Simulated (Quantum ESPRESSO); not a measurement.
# 1T-HfS2, 3 layers, AA stacking: a series in the field along the normal, part 3 of 4

Aim: how the results for 1T-HfS2, 3 layers, AA stacking change with the field along the normal.

Quantum ESPRESSO 7.5; plane-wave DFT, PBE, GBRV ultrasoft pseudopotentials.

So far. Step 2 (Variable-cell relaxation of the reference):  The last row is no step: it is a fresh SCF in the final cell with a new plane-wave basis, -2 meV from the row before.

### Step 5. Bands along a path, 0 V/Å

Bands along a path place the edges.

m0.bands.in reads:

```
&control
  prefix = 'm0.bands'
  outdir = './out'
  pseudo_dir = './pseudo'
  calculation = 'bands'
  tefield = .true.
  dipfield = .true.
/
&system
  ibrav = 0
  nat = 9
  ntyp = 2
  ecutwfc = 40
  ecutrho = 200
  occupations = 'smearing'
  smearing = 'fd'
  degauss = 0.002
  edir = 3
  emaxpos = 0.97
  eopreg = 0.04
  eamp = 0.0
  nbnd = 42
/
&electrons
  conv_thr = 1e-07
  mixing_beta = 0.4
  electron_maxstep = 120
  mixing_mode = 'local-TF'
/
ATOMIC_SPECIES
  S   32.0600  s_pbe_v1.4.uspp.F.UPF
  Hf  178.4900  hf_pbe_v1.uspp.F.UPF
CELL_PARAMETERS angstrom
  3.61513486500000 0.00000000000000 0.00000000000000
  -1.80756743300000 3.13079863100000 0.00000000000000
  0.00000000000000 0.00000000000000 33.03647757200000
ATOMIC_POSITIONS crystal
  S   0.666666666700 0.333333333300 0.280126367400
  Hf  0.000000000000 0.000000000000 0.324164336300
  S   0.333333333300 0.666666666700 0.368119316000
  S   0.666666666700 0.333333333300 0.456077503200
  Hf  0.000000000000 0.000000000000 0.500000000000
  S   0.333333333300 0.666666666700 0.543922496800
  S   0.666666666700 0.333333333300 0.631880684000
  Hf  0.000000000000 0.000000000000 0.675835663700
  S   0.333333333300 0.666666666700 0.719873632600
K_POINTS crystal_b
4
  0.0000000000 0.0000000000 0.0000000000 10
  0.5000000000 0.0000000000 0.0000000000 10
  0.3333333333 0.3333333333 0.0000000000 10
  0.0000000000 0.0000000000 0.0000000000 1
```

Launch:

```
$ cp -r out/m0.scf.save out/m0.bands.save
$ cp out/m0.scf.xml out/m0.bands.xml
$ OMP_NUM_THREADS=1 mpirun -n 4 pw.x -nk 4 -in m0.bands.in > m0.bands.out
```

Log:

```text
[banner, memory and clock lines left out]
Program PWSCF v.7.5 starts

          URL

     Presently no symmetry can be used with electric field

     Atomic positions and unit cell read from directory:
     ./out/m0.bands.save/

     G-vector sticks info

     bravais-lattice index     =            0
     lattice parameter (alat)  =       6.8316  a.u.
     unit-cell volume          =    2523.3063 (a.u.)^3
     number of atoms/cell      =            9
     number of atomic types    =            2
     number of electrons       =        72.00
     number of Kohn-Sham states=           42
     kinetic-energy cutoff     =      40.0000  Ry
     charge density cutoff     =     200.0000  Ry
     Exchange-correlation= SLA  PW   PBE  PBE
                           (   1   4   3   4   0   0   0)

     celldm(1)=   6.831615  celldm(2)=   0.000000  celldm(3)=   0.000000
     celldm(4)=   0.000000  celldm(5)=   0.000000  celldm(6)=   0.000000

     crystal axes: (cart. coord. in units of alat)
               a(1) = (   1.000000   0.000000   0.000000 )
               a(2) = (  -0.500000   0.866025   0.000000 )
               a(3) = (   0.000000   0.000000   9.138380 )

     reciprocal axes: (cart. coord. in units 2 pi/alat)
               b(1) = (  1.000000  0.577350 -0.000000 )
               b(2) = (  0.000000  1.154701  0.000000 )
               b(3) = (  0.000000 -0.000000  0.109429 )

     PseudoPot. # 1 for S  read from file:
     ./pseudo/s_pbe_v1.4.uspp.F.UPF
     Pseudo is Ultrasoft + core correction, Zval =  6.0
     Generated by new atomic code, or converted to UPF format
     Using radial grid of  907 points,  6 beta functions with:
                l(1) =   0
                l(2) =   0
                l(3) =   1
                l(4) =   1
                l(5) =   2
                l(6) =   2
     Q(r) pseudized with  8 coefficients,  rinner =    1.300   1.300   1.300
                                                       1.300   1.300

     PseudoPot. # 2 for Hf read from file:
     ./pseudo/hf_pbe_v1.uspp.F.UPF
     Pseudo is Ultrasoft + core correction, Zval = 12.0
     Generated by new atomic code, or converted to UPF format
     Using radial grid of  921 points,  8 beta functions with:
                l(1) =   0
                l(2) =   0
                l(3) =   0
                l(4) =   1
                l(5) =   1
                l(6) =   2
                l(7) =   2
                l(8) =   3
     Q(r) pseudized with  6 coefficients,  rinner =    1.200   1.200   1.200
                                                       1.200   1.200   1.200
                                                       1.200

     atomic species   valence    mass     pseudopotential
     S                 6.00    32.06000     S ( 1.00)
     Hf               12.00   178.49000     Hf( 1.00)

     No symmetry found

   Cartesian axes

     site n.     atom                  positions (alat units)
         1        S      tau(   1) = (   0.5000000   0.2886751   2.5599013  )
         2        Hf     tau(   2) = (   0.0000000   0.0000000   2.9623370  )
         3        S      tau(   3) = (  -0.0000000   0.5773503   3.3640143  )
         4        S      tau(   4) = (   0.5000000   0.2886751   4.1678097  )
         5        Hf     tau(   5) = (   0.0000000   0.0000000   4.5691902  )
         6        S      tau(   6) = (  -0.0000000   0.5773503   4.9705707  )
         7        S      tau(   7) = (   0.5000000   0.2886751   5.7743661  )
         8        Hf     tau(   8) = (   0.0000000   0.0000000   6.1760434  )
         9        S      tau(   9) = (  -0.0000000   0.5773503   6.5784791  )

     number of k points=    31  Fermi-Dirac smearing, width (Ry)=  0.0020
                       cart. coord. in units 2pi/alat
        k(    1) = (   0.0000000   0.0000000   0.0000000), wk =   0.0645161
        k(    2) = (   0.0500000   0.0288675   0.0000000), wk =   0.0645161
        k(    3) = (   0.1000000   0.0577350   0.0000000), wk =   0.0645161
        k(    4) = (   0.1500000   0.0866025   0.0000000), wk =   0.0645161
        k(    5) = (   0.2000000   0.1154701   0.0000000), wk =   0.0645161
        k(    6) = (   0.2500000   0.1443376   0.0000000), wk =   0.0645161
        k(    7) = (   0.3000000   0.1732051   0.0000000), wk =   0.0645161
        k(    8) = (   0.3500000   0.2020726   0.0000000), wk =   0.0645161
        k(    9) = (   0.4000000   0.2309401   0.0000000), wk =   0.0645161
        k(   10) = (   0.4500000   0.2598076   0.0000000), wk =   0.0645161
        k(   11) = (   0.5000000   0.2886751   0.0000000), wk =   0.0645161
        k(   12) = (   0.4833333   0.3175426   0.0000000), wk =   0.0645161
        k(   13) = (   0.4666667   0.3464102   0.0000000), wk =   0.0645161
        k(   14) = (   0.4500000   0.3752777   0.0000000), wk =   0.0645161
        k(   15) = (   0.4333333   0.4041452   0.0000000), wk =   0.0645161
        k(   16) = (   0.4166667   0.4330127   0.0000000), wk =   0.0645161
        k(   17) = (   0.4000000   0.4618802   0.0000000), wk =   0.0645161
        k(   18) = (   0.3833333   0.4907477   0.0000000), wk =   0.0645161
        k(   19) = (   0.3666667   0.5196152   0.0000000), wk =   0.0645161
        k(   20) = (   0.3500000   0.5484828   0.0000000), wk =   0.0645161
        k(   21) = (   0.3333333   0.5773503   0.0000000), wk =   0.0645161
        k(   22) = (   0.3000000   0.5196152   0.0000000), wk =   0.0645161
        k(   23) = (   0.2666667   0.4618802   0.0000000), wk =   0.0645161
        k(   24) = (   0.2333333   0.4041452   0.0000000), wk =   0.0645161
        k(   25) = (   0.2000000   0.3464102   0.0000000), wk =   0.0645161
        k(   26) = (   0.1666667   0.2886751   0.0000000), wk =   0.0645161
        k(   27) = (   0.1333333   0.2309401   0.0000000), wk =   0.0645161
        k(   28) = (   0.1000000   0.1732051   0.0000000), wk =   0.0645161
        k(   29) = (   0.0666667   0.1154701   0.0000000), wk =   0.0645161
        k(   30) = (   0.0333333   0.0577350   0.0000000), wk =   0.0645161
        k(   31) = (   0.0000000   0.0000000   0.0000000), wk =   0.0645161

     Dense  grid:   120785 G-vectors     FFT dimensions: (  32,  32, 288)

     Smooth grid:    86309 G-vectors     FFT dimensions: (  27,  27, 256)

     Check: negative core charge=   -0.000017

     The potential is recalculated from file :
     ./out/m0.bands.save/charge-density

     negative rho (up, down):  3.393E-01 0.000E+00

     Adding external electric field

     Computed dipole along edir(3) :
        Dipole               -0.0001 Ry au,         -0.0001 Debye
        Dipole field         -0.0000 Ry au,

        Potential amp.        0.0000 Ry
[...]
-10.3399 -10.3148  -3.8297  -3.7606  -3.7430  -2.4971  -2.3039  -2.1245
    -1.5466  -1.4761  -1.3931  -1.3837  -1.3664  -1.3598  -0.7570  -0.7079
    -0.5960  -0.4834  -0.3810  -0.0804   2.4709   2.5689   2.6406   5.0069
     5.0129   5.0297

          k = 0.4333 0.4041 0.0000 ( 10807 PWs)   bands (ev):

   -60.9731 -60.9727 -60.9721 -29.7270 -29.7253 -29.7249 -29.6072 -29.6051
   -29.6046 -29.6034 -29.6022 -29.6017 -10.8014 -10.7503 -10.7250 -10.4115
   -10.3535 -10.3321  -3.7336  -3.6700  -3.6582  -2.5293  -2.3575  -2.2152
    -1.5237  -1.4713  -1.4059  -1.3912  -1.3525  -1.3267  -1.0151  -0.8333
    -0.6983  -0.6576  -0.4047  -0.1569   2.6833   2.7914   2.8793   4.9484
     4.9534   4.9751

          k = 0.4167 0.4330 0.0000 ( 10803 PWs)   bands (ev):

   -60.9730 -60.9726 -60.9720 -29.7208 -29.7192 -29.7188 -29.6142 -29.6129
   -29.6125 -29.6065 -29.6044 -29.6039 -10.7556 -10.7073 -10.6841 -10.4238
   -10.3703 -10.3534  -3.6139  -3.5567  -3.5517  -2.5642  -2.4129  -2.3018
    -1.5651  -1.5599  -1.5005  -1.4131  -1.3177  -1.2863  -1.1825  -0.9929
    -0.8509  -0.6257  -0.4468  -0.2564   2.9081   3.0189   3.1141   4.8460
     4.8755   4.8860

          k = 0.4000 0.4619 0.0000 ( 10799 PWs)   bands (ev):

   -60.9729 -60.9725 -60.9719 -29.7136 -29.7119 -29.7115 -29.6264 -29.6250
   -29.6246 -29.6057 -29.6036 -29.6032 -10.7049 -10.6602 -10.6397 -10.4381
   -10.3896 -10.3777  -3.4750  -3.4243  -3.4230  -2.5983  -2.4647  -2.3781
    -1.7829  -1.7484  -1.7134  -1.3760  -1.2671  -1.2437  -1.1929  -1.0421
    -0.9126  -0.6124  -0.5101  -0.3755   3.1383   3.2403   3.3261   4.7328
     4.7443   4.7472

          k = 0.3833 0.4907 0.0000 ( 10801 PWs)   bands (ev):

   -60.9728 -60.9723 -60.9718 -29.7053 -29.7037 -29.7033 -29.6392 -29.6378
   -29.6374 -29.6051 -29.6030 -29.6026 -10.6522 -10.6124 -10.5953 -10.4544
   -10.4107 -10.4040  -3.3257  -3.2742  -3.2724  -2.6287  -2.5093  -2.4404
    -2.0409  -1.9966  -1.9668  -1.3125  -1.2007  -1.2005  -1.1577  -1.0309
    -0.9152  -0.6199  -0.5939  -0.5080   3.3688   3.4466   3.4987   4.5873
     4.6188   4.6583

          k = 0.3667 0.5196 0.0000 ( 10809 PWs)   bands (ev):

   -60.9727 -60.9722 -60.9717 -29.6962 -29.6946 -29.6942 -29.6522 -29.6508
   -29.6503 -29.6045 -29.6024 -29.6020 -10.6012 -10.5683 -10.5552 -10.4727
   -10.4321 -10.4298  -3.1786  -3.1100  -3.1006  -2.6537  -2.5453  -2.4885
    -2.2861  -2.2413  -2.2168  -1.2393  -1.1584  -1.1362  -1.1070  -1.0011
    -0.8928  -0.6937  -0.6458  -0.6418   3.5870   3.6194   3.6224   4.4501
     4.5238   4.6202

          k = 0.3500 0.5485 0.0000 ( 10793 PWs)   bands (ev):

   -60.9726 -60.9722 -60.9716 -29.6863 -29.6848 -29.6844 -29.6646 -29.6632
   -29.6627 -29.6041 -29.6020 -29.6015 -10.5559 -10.5336 -10.5256 -10.4944
   -10.4506 -10.4502  -3.0515  -2.9483  -2.9100  -2.6738  -2.5784  -2.5374
    -2.5029  -2.4340  -2.4172  -1.1679  -1.1221  -1.1057  -1.0260  -0.9725
    -0.8649  -0.8004  -0.7662  -0.6721   3.6732   3.7395   3.7717   4.3660
     4.4951   4.5297

          k = 0.3333 0.5774 0.0000 ( 10773 PWs)   bands (ev):

   -60.9726 -60.9721 -60.9716 -29.6759 -29.6759 -29.6746 -29.6743 -29.6741
   -29.6739 -29.6039 -29.6018 -29.6013 -10.5210 -10.5209 -10.5173 -10.5171
   -10.4580 -10.4576  -2.9944  -2.8518  -2.7273  -2.6934  -2.6934  -2.5987
    -2.5986  -2.4875  -2.4871  -1.1308  -1.1011  -1.1011  -0.9587  -0.9586
    -0.8878  -0.8338  -0.8337  -0.6864   3.6878   3.7757   3.8395   4.4099
     4.4099   4.5585

          k = 0.3000 0.5196 0.0000 ( 10793 PWs)   bands (ev):

   -60.9727 -60.9723 -60.9717 -29.6931 -29.6916 -29.6912 -29.6543 -29.6528
   -29.6524 -29.6046 -29.6025 -29.6021 -10.5815 -10.5560 -10.5285 -10.4972
   -10.4601 -10.4588  -3.1084  -3.0351  -3.0172  -2.7044  -2.5800  -2.4998
    -2.3344  -2.2880  -2.2608  -1.2396  -1.1947  -1.1367  -1.1023  -0.9810
    -0.8224  -0.7070  -0.6966  -0.6135   3.6609   3.7107   3.7311   4.1733
     4.3431   4.5283

          k = 0.2667 0.4619 0.0000 ( 10809 PWs)   bands (ev):

   -60.9731 -60.9727 -60.9721 -29.7003 -29.6987 -29.6983 -29.6325 -29.6312
   -29.6308 -29.6068 -29.6047 -29.6043 -10.6465 -10.6326 -10.5428 -10.5316
   -10.5156 -10.5114  -3.1729  -3.1239  -3.1223  -2.7360  -2.5722  -2.4386
    -2.0266  -1.9428  -1.8826  -1.3752  -1.3206  -1.2104  -1.1998  -1.0669
    -0.8798  -0.4597  -0.4478  -0.4269   3.5811   3.6144   3.6238   3.9584
     4.1374   4.3345

          k = 0.2333 0.4041 0.0000 ( 10789 PWs)   bands (ev):

   -60.9738 -60.9734 -60.9728 -29.6957 -29.6941 -29.6937 -29.6149 -29.6132
   -29.6127 -29.6074 -29.6058 -29.6053 -10.7839 -10.7414 -10.6412 -10.6113
   -10.5670 -10.5454  -3.1040  -3.0262  -2.9895  -2.7896  -2.5971  -2.3896
    -1.8622  -1.6801  -1.5863  -1.5168  -1.3357  -1.1969  -1.1763  -1.1081
    -0.9849  -0.1967  -0.1786  -0.1730   3.4461   3.5001   3.5469   3.7736
     3.9522   4.1393

          k = 0.2000 0.3464 0.0000 ( 10791 PWs)   bands (ev):

   -60.9748 -60.9744 -60.9738 -29.6795 -29.6780 -29.6775 -29.6177 -29.6156
   -29.6151 -29.5910 -29.5898 -29.5894 -11.0059 -10.9255 -10.8390 -10.6717
   -10.5835 -10.5353  -2.8873  -2.8390  -2.7745  -2.7100  -2.6371  -2.3617
    -2.0149  -1.6785  -1.4854  -1.4268  -1.3072  -1.1058  -1.0010  -0.9485
    -0.9327   0.0518   0.0910   0.1081   3.3116   3.3885   3.4717   3.6172
     3.7809   3.9412

          k = 0.1667 0.2887 0.0000 ( 10757 PWs)   bands (ev):

   -60.9760 -60.9756 -60.9750 -29.6536 -29.6522 -29.6518 -29.6244 -29.6222
   -29.6218 -29.5744 -29.5732 -29.5728 -11.2633 -11.1660 -11.0776 -10.7018
   -10.5865 -10.5146  -2.8567  -2.8177  -2.5866  -2.5349  -2.4050  -2.2712
    -1.9987  -1.7805  -1.5718  -1.3338  -1.2055  -1.0403  -0.6951  -0.6461
    -0.6422   0.2202   0.3253   0.4006   3.2412   3.3235   3.4058   3.4991
     3.6210   3.7432

          k = 0.1333 0.2309 0.0000 ( 10749 PWs)   bands (ev):

   -60.9772 -60.9768 -60.9763 -29.6316 -29.6294 -29.6290 -29.6221 -29.6208
   -29.6204 -29.5605 -29.5594 -29.5590 -11.5221 -11.4156 -11.3243 -10.7190
   -10.5816 -10.4877  -3.0379  -2.8793  -2.5286  -2.4708  -2.2154  -2.1397
    -1.6622  -1.6530  -1.6046  -1.1668  -1.0498  -0.9099  -0.3227  -0.2670
    -0.2609   0.2570   0.4719   0.6574   3.2378   3.3066   3.3638   3.4097
     3.4776   3.5546

          k = 0.1000 0.1732 0.0000 ( 10717 PWs)   bands (ev):

   -60.9784 -60.9780 -60.9774 -29.6385 -29.6362 -29.6358 -29.5897 -29.5885
   -29.5881 -29.5496 -29.5486 -29.5481 -11.7535 -11.6419 -11.5489 -10.7292
   -10.5731 -10.4600  -3.2894  -2.9826  -2.5738  -2.3461  -2.0966  -2.0397
    -1.6012  -1.5709  -1.5669  -0.6374  -0.6055  -0.5448   0.0543   0.1378
     0.1534   0.1637   0.4890   0.8230   3.2586   3.2975   3.3035   3.3211
     3.3391   3.3762

          k = 0.0667 0.1155 0.0000 ( 10695 PWs)   bands (ev):

   -60.9794 -60.9790 -60.9784 -29.6442 -29.6419 -29.6415 -29.5616 -29.5605
   -29.5600 -29.5420 -29.5409 -29.5405 -11.9349 -11.8207 -11.7270 -10.7353
   -10.5648 -10.4364  -3.4976  -3.1221  -2.6728  -2.1076  -1.9393  -1.9026
    -1.6484  -1.6116  -1.6069  -0.1667  -0.0371   0.0653   0.0726   0.3885
     0.4572   0.5268   0.5470   0.8693   3.1574   3.1849   3.2070   3.2411
     3.2518   3.2567

          k = 0.0333 0.0577 0.0000 ( 10687 PWs)   bands (ev):

   -60.9800 -60.9796 -60.9791 -29.6480 -29.6456 -29.6452 -29.5425 -29.5415
   -29.5411 -29.5374 -29.5363 -29.5359 -12.0502 -11.9348 -11.8410 -10.7386
   -10.5589 -10.4207  -3.6317  -3.2260  -2.7591  -1.8310  -1.7711  -1.7652
    -1.7005  -1.6622  -1.6549  -0.4407   0.1511   0.5870   0.6124   0.6762
     0.7299   0.8040   0.8281   0.8486   3.0366   3.0626   3.0788   3.1012
     3.1261   3.1349

          k = 0.0000 0.0000 0.0000 ( 10697 PWs)   bands (ev):

   -60.9803 -60.9798 -60.9793 -29.6493 -29.6470 -29.6466 -29.5358 -29.5358
   -29.5348 -29.5348 -29.5344 -29.5344 -12.0897 -11.9739 -11.8802 -10.7396
   -10.5568 -10.4152  -3.6778  -3.2634  -2.7917  -1.7221  -1.7221  -1.6829
    -1.6829  -1.6745  -1.6745  -0.6003   0.0851   0.7841   0.8282   0.8282
     0.9037   0.9037   0.9469   0.9469   2.9912   2.9912   3.0185   3.0185
     3.0307   3.0307

     XML data file, pseudopotentials, collected wavefunctions

                                        0.00s GPU  (     411 calls)
```

The job ended after 87 s (4 MPI ranks of Arm Neoverse V2, shared host; peak memory 0.64 GiB).

Band numbers count within the set of bands kept for display. Electronic bands along the path, in eV, zero at the highest filled level of the SCF mesh; v1 is the highest filled band, c1 the lowest empty one:

| point | v4 | v3 | v2 | v1 | c1 | c2 | c3 | c4 |
| --- | --- | --- | --- | --- | --- | --- | --- | --- |
| Γ | -0.04 | -0.04 | 0.00 | 0.00 | 2.04 | 2.04 | 2.07 | 2.07 |
| halfway | -0.86 | -0.82 | -0.59 | -0.34 | 1.62 | 1.64 | 1.67 | 3.32 |
| M | -1.21 | -1.08 | -0.99 | -0.94 | 1.15 | 1.22 | 1.26 | 4.18 |
| halfway | -1.80 | -1.57 | -1.39 | -1.20 | 1.96 | 2.07 | 2.17 | 3.90 |
| K | -1.83 | -1.78 | -1.78 | -1.63 | 2.74 | 2.83 | 2.89 | 3.46 |
| halfway | -1.59 | -0.73 | -0.62 | -0.55 | 2.29 | 2.38 | 2.46 | 2.55 |
| Γ | -0.04 | -0.04 | 0.00 | 0.00 | 2.04 | 2.04 | 2.07 | 2.07 |

Along this path the valence top lies at Γ and the conduction bottom at M.

### Step 6. Self-consistent run, 0.05 V/Å

m1.scf.in reads:

```
&control
  prefix = 'm1.scf'
  outdir = './out'
  pseudo_dir = './pseudo'
  calculation = 'scf'
  tprnfor = .true.
  tefield = .true.
  dipfield = .true.
/
&system
  ibrav = 0
  nat = 9
  ntyp = 2
  ecutwfc = 40
  ecutrho = 200
  occupations = 'smearing'
  smearing = 'fd'
  degauss = 0.002
  edir = 3
  emaxpos = 0.97
  eopreg = 0.04
  eamp = 0.00097235
  nbnd = 42
/
&electrons
  conv_thr = 1e-09
  mixing_beta = 0.4
  electron_maxstep = 120
  mixing_mode = 'plain'
  startingpot = 'file'
/
ATOMIC_SPECIES
  S   32.0600  s_pbe_v1.4.uspp.F.UPF
  Hf  178.4900  hf_pbe_v1.uspp.F.UPF
CELL_PARAMETERS angstrom
  3.61513486500000 0.00000000000000 0.00000000000000
  -1.80756743300000 3.13079863100000 0.00000000000000
  0.00000000000000 0.00000000000000 33.03647757200000
ATOMIC_POSITIONS crystal
  S   0.666666666700 0.333333333300 0.280126367400
  Hf  0.000000000000 0.000000000000 0.324164336300
  S   0.333333333300 0.666666666700 0.368119316000
  S   0.666666666700 0.333333333300 0.456077503200
  Hf  0.000000000000 0.000000000000 0.500000000000
  S   0.333333333300 0.666666666700 0.543922496800
  S   0.666666666700 0.333333333300 0.631880684000
  Hf  0.000000000000 0.000000000000 0.675835663700
  S   0.333333333300 0.666666666700 0.719873632600
K_POINTS automatic
  12 12 1 0 0 0
```

Launch:

```
$ cp -r out/m0.scf.save out/m1.scf.save
$ OMP_NUM_THREADS=1 mpirun -n 4 pw.x -nk 4 -in m1.scf.in > m1.scf.out
```

Log:

```text
[banner, memory and clock lines left out]
Program PWSCF v.7.5 starts
[...]
number of electrons       =        72.00
     number of Kohn-Sham states=           42
     kinetic-energy cutoff     =      40.0000  Ry
     charge density cutoff     =     200.0000  Ry
[...]
number of k points=    74  Fermi-Dirac smearing, width (Ry)=  0.0020
[...]
Dense  grid:   120785 G-vectors     FFT dimensions: (  32,  32, 288)
[...]
The initial density is read from file :
[...]
negative rho (up, down):  3.393E-01 0.000E+00
[...]
Starting wfcs are   63 randomized atomic wfcs
[...]
negative rho (up, down):  3.393E-01 0.000E+00
[...]
estimated scf accuracy    <       0.00520320 Ry
[...]
negative rho (up, down):  3.393E-01 0.000E+00
[...]
estimated scf accuracy    <       0.03181443 Ry
[...]
negative rho (up, down):  3.393E-01 0.000E+00
[...]
estimated scf accuracy    <       0.00018256 Ry
[...]
negative rho (up, down):  3.393E-01 0.000E+00
[...]
estimated scf accuracy    <       0.00001072 Ry
[...]
negative rho (up, down):  3.393E-01 0.000E+00
[...]
estimated scf accuracy    <       0.00000472 Ry
[...]
negative rho (up, down):  3.393E-01 0.000E+00
[...]
estimated scf accuracy    <       0.00000516 Ry
[...]
negative rho (up, down):  3.393E-01 0.000E+00
[...]
estimated scf accuracy    <       0.00000159 Ry
[...]
negative rho (up, down):  3.393E-01 0.000E+00
[...]
estimated scf accuracy    <       0.00000013 Ry
[...]
negative rho (up, down):  3.393E-01 0.000E+00
[...]
estimated scf accuracy    <       0.00000015 Ry
[...]
negative rho (up, down):  3.393E-01 0.000E+00
[...]
estimated scf accuracy    <       0.00000005 Ry
[...]
negative rho (up, down):  3.393E-01 0.000E+00
[...]
estimated scf accuracy    <          8.2E-09 Ry
[...]
negative rho (up, down):  3.393E-01 0.000E+00
[...]
estimated scf accuracy    <          2.5E-09 Ry
[...]
negative rho (up, down):  3.393E-01 0.000E+00
[...]
Computed dipole along edir(3) :
        Dipole                0.0840 Ry au,          0.2135 Debye
        Dipole field          0.0004 Ry au,
        E field amplitude [Ha a.u.]:  9.7235E-04
        Potential amp.        0.0664 Ry
        Total length         59.9327 bohr
[...]
the Fermi energy is     1.5424 ev
!    total energy              =    -622.52487241 Ry
     estimated scf accuracy    <          1.5E-10 Ry
     smearing contrib. (-TS)   =      -0.00000000 Ry
     internal energy E=F+TS    =    -622.52487241 Ry
[...]
one-electron contribution =   -4144.77808046 Ry
     hartree contribution      =    2079.37965499 Ry
     xc contribution           =    -278.01833000 Ry
     ewald contribution        =    1720.89201129 Ry
     electric field correction =      -0.00012822 Ry
     convergence has been achieved in  13 iterations
     negative rho (up, down):  3.393E-01 0.000E+00
[...]
Total force =     0.006830     Total SCF correction =     0.000056
[...]
```

It took 4.9 min on 4 MPI ranks; peak memory 1.7 GiB; 19 min of CPU time.

Read from the output:

- free energy: -8469.8824 eV
- Fermi energy: 1.542 eV
- dipole along the normal: 0.04445 e·Å
- valence top, on the run's zero: 0.9844 eV
- conduction bottom, on the run's zero: 2.093 eV
- gap by band count: 1.108 eV

(Part 3 of 4 ends here.)

[Logs are printed without paths, hosts, clocks, repeated set-up lines and the standing remarks that a program may print on its own settings, such as how far it seeks lower states.]

[Hosts, paths, dates, database ids (printed as entryN), source tags and the programs' standing remarks are cut or masked in the printed files.]

[Maps of the electrostatic potential energy from the unnamed code leave out the sawtooth potential of an applied field or a dipole correction, so their vacuum need not be flat; planar profiles and work functions include it.]
